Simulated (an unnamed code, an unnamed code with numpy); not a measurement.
# TlCuI2 (invented, CuAu-ordered zincblende type): hot electrons and the phonons, part 2 of 4

Aim: follow the phonons of TlCuI2 (invented, CuAu-ordered zincblende type) as the electron temperature rises. The cell was relaxed beforehand at this level; its volume lies 19.4 % over that of the starting entry.

unnamed code; DFT PBE, scalar-relativistic, plane waves, PAW.

So far. Step 3 (Self-consistent run, smearing width 0.05 eV, width 0.05 …): At this level the gap is 0.96 eV on the k-mesh of the self-consistent run, which can miss the band edges. The relaxed cell has a = 4.542, c = 7.863 Å (conventional setting).

### Step 4. Phonons, smearing width 0.05 eV, width 0.05 eV

Phonons follow from the second derivative of the energy, found here by linear response.

Input file input.yaml:

```yaml
crystal:
  lattice:
    - [4.5422248441, 0.0, 0.0]
    - [0.0, 4.5422248441, 0.0]
    - [0.0, 0.0, 7.8628189394]
  atoms:
    - { symbol: Cu, position: [0.0, 0.0, 0.0] }
    - { symbol: Tl, position: [0.5, 0.5, 0.5] }
    - { symbol: I, position: [0.0, 0.5, 0.1769777227] }
    - { symbol: I, position: [0.5, 0.0, 0.8230222773] }
kpoints:
  mp_grid: { grid: [8, 8, 4] }
hamiltonian:
  xc: pbe
scf:
  occupations: { method: fermi_dirac, width: 0.05 }
  n_extra_bands: 10
output:
  eigenvalues: true
phonons:
  method: dfpt
```

Command:

```
$ dft run input.yaml --threads 4 --pin off --max-ram 8192MiB --backend cpu --events-out ev --progress --plain --runs-dir out
```

Numbers of over 12 decimals in the logs are rounded to 6 here.

Log:

```text
[...]
zone centre: on kpoints.mp_grid the ground state, and the responses unless they are solved on pairs of k-points, stand on 75 of the mesh's 256 k-points, reduced under 4 symmetry operations, with k and −k counted as one. Each operation leaves every solved displacement unchanged or reverses it
[...]
Crystal: 4 atoms, lattice volume = 162.224 Å³
Basis set: ecut = 420 eV, 3179 PW (Γ), exchange–correlation on 64×64×108 points (8 copies of the dense FFT grid, shifted against one another)
Bands: 43, of which v1, the nominal top of the filled ones, is band 33 counted from 1 (32 counted from 0)
Symmetry: 8 space group operations
k-points: 75 of 256 (irreducible under 4 space group operations, time reversal used)
[...]
SCF iter   1: F=—  HF=-33096.439685 eV  |F-HF|=—  |Δ(HF+E_count)|=         —  Δρ=1.30e-3  dr2=2.21e-3  ethr=1.77e-3  ⟨swp⟩=8.7  Hψ=15636  notcnv=0  defer=29
[...]
SCF iter  12: F=-33096.441497 eV  HF=-33096.441497 eV  |F-HF|=1.46e-11  |Δ(HF+E_count)|=  1.46e-11  Δρ=4.14e-8  dr2=3.00e-12  ethr=1.00e-12  ⟨swp⟩=13.1  Hψ=18581  notcnv=0
SCF 1 converged in 12 iterations: F = -33096.441497 eV  dr2 = 3.00e-12
[...]
DFPT response loops at Γ: preconditioner auto → none (partly filled bands, converged f_vac=0.236); β = 0.50; Broyden in place of MSR1
SCF converged after 12 iterations
Free energy (F): -33096.441497 eV
[...]
Internal energy: -33096.441495 eV  (E = F + TS)
E sigma→0 (E₀):  -33096.441496 eV
Entropy (-TS):   -0.000002 eV (-0.000 meV/atom)
Fermi energy:    5.659271 eV
[...]
--- Band table (eV; the first three rows and the last of 75) ---
  k-point 0: bands = [... 29 lower, 3.9321, 4.6403, 4.8849, 4.8849, 7.6823, 8.0025, 8.4882, 8.4882, ... 6 higher]
  k-point 1: bands = [... 29 lower, 3.8917, 4.8319, 4.8319, 4.8754, 7.3367, 8.1468, 8.6534, 8.6534, ... 6 higher]
  k-point 2: bands = [... 29 lower, 3.8593, 4.7804, 4.7804, 5.1685, 6.9436, 8.3188, 8.5603, 8.8376, ... 6 higher]
  k-point 74: bands = [... 29 lower, 3.7892, 3.8754, 4.0702, 4.0771, 7.1381, 7.1381, 8.6217, 9.3718, ... 6 higher]
--- Phonons (Γ-DFPT): 7 representative perturbations + reference, on 75 of 256 k-points (Σ response iterations 24) ---
  k mesh reduced under 4 symmetry operations, with k and −k counted as one. Each operation leaves every solved displacement unchanged or reverses it
  ASR residual: 1.137e-4 → 0.000e0 eV/Å²; symmetrization residual: 5.984e-5 eV/Å²
  ASR residual per site (eV/Å²): 1.14e-4 4.74e-5 9.07e-5 9.07e-5
  Γ frequencies (cm⁻¹): 0.00 0.00 0.00 28.53 28.53 63.55 65.17 65.17 101.08 103.58 114.77 114.77
  non-analytic LO–TO correction: not included (Born effective charges unavailable; polar crystals: no LO–TO splitting at Γ)
```

Elapsed: 90 s, on 4 threads of Arm Neoverse V2, shared host; peak memory 1.8 GiB; 5.8 min of CPU time.

Numbers from this step:

| Item | Value |
| --- | --- |
| CBM k | -0.5, 0, -0.5 |
| point group | -42m |

### Step 5. Self-consistent run, smearing width 0.3 eV, width 0.3 eV

Against step 3, at the same geometry, the smearing width changes.

input.yaml, as its differences from that of step 4:

```diff
@@ -15,7 +15,8 @@
 scf:
-  occupations: { method: fermi_dirac, width: 0.05 }
+  occupations: { method: fermi_dirac, width: 0.3 }
   n_extra_bands: 10
 output:
+  forces: true
+  stress: true
   eigenvalues: true
-phonons:
-  method: dfpt
+  populations: true
```

Log:

```text
[...]
Crystal: 4 atoms, lattice volume = 162.224 Å³
Basis set: ecut = 420 eV, 3179 PW (Γ), exchange–correlation on 64×64×108 points (8 copies of the dense FFT grid, shifted against one another)
Bands: 43, of which v1, the nominal top of the filled ones, is band 33 counted from 1 (32 counted from 0)
Symmetry: 8 space group operations
[...]
k-point 2: bands = [... 29 lower, 3.7085, 4.6679, 4.6679, 5.0823, 6.9245, 8.2842, 8.5238, 8.8732, ... 6 higher]
  k-point 44: bands = [... 29 lower, 3.6342, 3.8609, 3.9262, 3.9367, 7.1639, 7.1639, 8.6264, 9.3270, ... 6 higher]
--- Löwdin populations: 4 sites ---
  site symbol       q [e]
     0     Cu     18.5149
     1     Tl     12.8790
     2      I     17.2096
     3      I     17.2096
  spilling = 0.002831 (of n_electrons = 66.000000)
[key lines of the parts left out:]
SCF converged after 8 iterations
Free energy (F): -33096.486232 eV
Fermi energy:    5.798434 eV
P = ⅓ Tr σ = 0.0711 GPa (0.711 kbar)
```

Elapsed: 8 s, on 4 threads; peak memory 0.59 GiB.

Against step 3 (now smearing width 0.3 eV and width 0.3 eV), the free energy moves by -11.2 meV an atom, the gap on the ground-state mesh goes from 0.96 to 1.05 eV, the pressure goes from 0.00 to 0.07 GPa and the direct gap on the ground-state mesh goes from 1.53 eV to 1.66 eV.

### Step 6. Phonons, smearing width 0.3 eV, width 0.3 eV

Against step 4, at the same geometry, the smearing width changes.

input.yaml, as its differences from that of step 5:

```diff
@@ -18,5 +18,4 @@
 output:
-  forces: true
-  stress: true
   eigenvalues: true
-  populations: true
+phonons:
+  method: dfpt
```

Log:

```text
[...]
Crystal: 4 atoms, lattice volume = 162.224 Å³
Basis set: ecut = 420 eV, 3179 PW (Γ), exchange–correlation on 64×64×108 points (8 copies of the dense FFT grid, shifted against one another)
Bands: 43, of which v1, the nominal top of the filled ones, is band 33 counted from 1 (32 counted from 0)
Symmetry: 8 space group operations
k-points: 75 of 256 (irreducible under 4 space group operations, time reversal used)
[...]
k-point 1: bands = [... 29 lower, 3.7444, 4.7200, 4.7200, 4.7740, 7.3094, 8.1230, 8.6870, 8.6870, ... 6 higher]
  k-point 2: bands = [... 29 lower, 3.7086, 4.6680, 4.6680, 5.0824, 6.9245, 8.2842, 8.5238, 8.8732, ... 6 higher]
  k-point 74: bands = [... 29 lower, 3.6343, 3.8610, 3.9263, 3.9367, 7.1638, 7.1638, 8.6264, 9.3270, ... 6 higher]
[...]
ASR residual: 1.136e-3 → 0.000e0 eV/Å²; symmetrization residual: 7.342e-5 eV/Å²
  ASR residual per site (eV/Å²): 1.14e-3 9.94e-5 8.58e-5 8.58e-5
[...]
[key lines of the parts left out:]
SCF converged after 13 iterations
Free energy (F): -33096.486232 eV
Fermi energy:    5.798461 eV
```

Wall time 99 s (4 threads); peak memory 1.8 GiB; 6.3 min of CPU time.

Against step 4 (now smearing width 0.3 eV and width 0.3 eV), the free energy moves by -11.2 meV an atom, the gap on the ground-state mesh goes from 0.96 to 1.05 eV and the direct gap on the ground-state mesh goes from 1.53 eV to 1.66 eV.

### Step 7. Self-consistent run, smearing width 0.7 eV, width 0.7 eV

Against step 5, at the same geometry, the smearing width changes.

input.yaml, as its differences from that of step 6:

```diff
@@ -15,7 +15,8 @@
 scf:
-  occupations: { method: fermi_dirac, width: 0.3 }
+  occupations: { method: fermi_dirac, width: 0.7 }
   n_extra_bands: 10
 output:
+  forces: true
+  stress: true
   eigenvalues: true
-phonons:
-  method: dfpt
+  populations: true
```

Log:

```text
[...]
Crystal: 4 atoms, lattice volume = 162.224 Å³
Basis set: ecut = 420 eV, 3179 PW (Γ), exchange–correlation on 64×64×108 points (8 copies of the dense FFT grid, shifted against one another)
Bands: 43, of which v1, the nominal top of the filled ones, is band 33 counted from 1 (32 counted from 0)
Symmetry: 8 space group operations
[...]
k-point 2: bands = [... 29 lower, 2.9340, 4.1303, 4.1303, 4.6921, 6.7914, 8.1178, 8.3183, 9.0677, ... 6 higher]
  k-point 44: bands = [... 29 lower, 2.8497, 3.2058, 3.2498, 3.7614, 7.3100, 7.3100, 8.6499, 9.0843, ... 6 higher]
--- Löwdin populations: 4 sites ---
  site symbol       q [e]
     0     Cu     18.4294
     1     Tl     13.0205
     2      I     17.1652
     3      I     17.1652
  spilling = 0.003328 (of n_electrons = 66.000000)
[key lines of the parts left out:]
SCF converged after 9 iterations
Free energy (F): -33097.298806 eV
Fermi energy:    5.788695 eV
P = ⅓ Tr σ = 0.7921 GPa (7.921 kbar)
```

Wall time 8.8 s (4 threads); peak memory 0.6 GiB; 34 s of CPU time.

Against step 5 (now smearing width 0.7 eV and width 0.7 eV), the free energy moves by -203.1 meV an atom, the gap on the ground-state mesh goes from 1.05 to 1.46 eV, the pressure goes from 0.07 to 0.79 GPa and the direct gap on the ground-state mesh goes from 1.66 eV to 2.10 eV. Forces of up to 0.15 eV/Å remain, so this geometry is not at rest at this level.

### Step 8. The series

This step: DFT PBE, scalar-relativistic, plane waves, PAW (unnamed code with numpy post-processing).

At the cell of the ground state; adiabatic phonons, no LO-TO term. Series, by row:

| Fermi-Dirac width x as an electron temperature (eV) | electron temperature (K) | pressure change (GPa) | gap between the band sets (eV) | Fermi level - valence top (eV) | largest force component (eV/Å) | highest Γ mode (cm⁻¹) | lowest optical Γ mode (cm⁻¹) | lowest mode off Γ (cm⁻¹) |
| --- | --- | --- | --- | --- | --- | --- | --- | --- |
| 0.05 | 580 | -0.002 | 0.9569 | 0.4907 | 8.00e-4 | 114.8 | 28.5 | - |
| 0.3 | 3481 | 0.068 | 1.046 | 0.7161 | 0.0365 | 116.4 | 28.1 | - |
| 0.7 | 8123 | 0.789 | 1.457 | 1.097 | 0.146 | - | - | - |

(Continued in part 3 of 4.)

[Launcher and loader lines and one remark on files are left out of these logs.]

[Logs are printed without paths, hosts, clocks, repeated set-up lines and the standing remarks that a program may print on its own settings, such as how far it seeks lower states.]

[Hosts, paths, dates, database ids (printed as entryN), source tags and the programs' standing remarks are cut or masked in the printed files.]
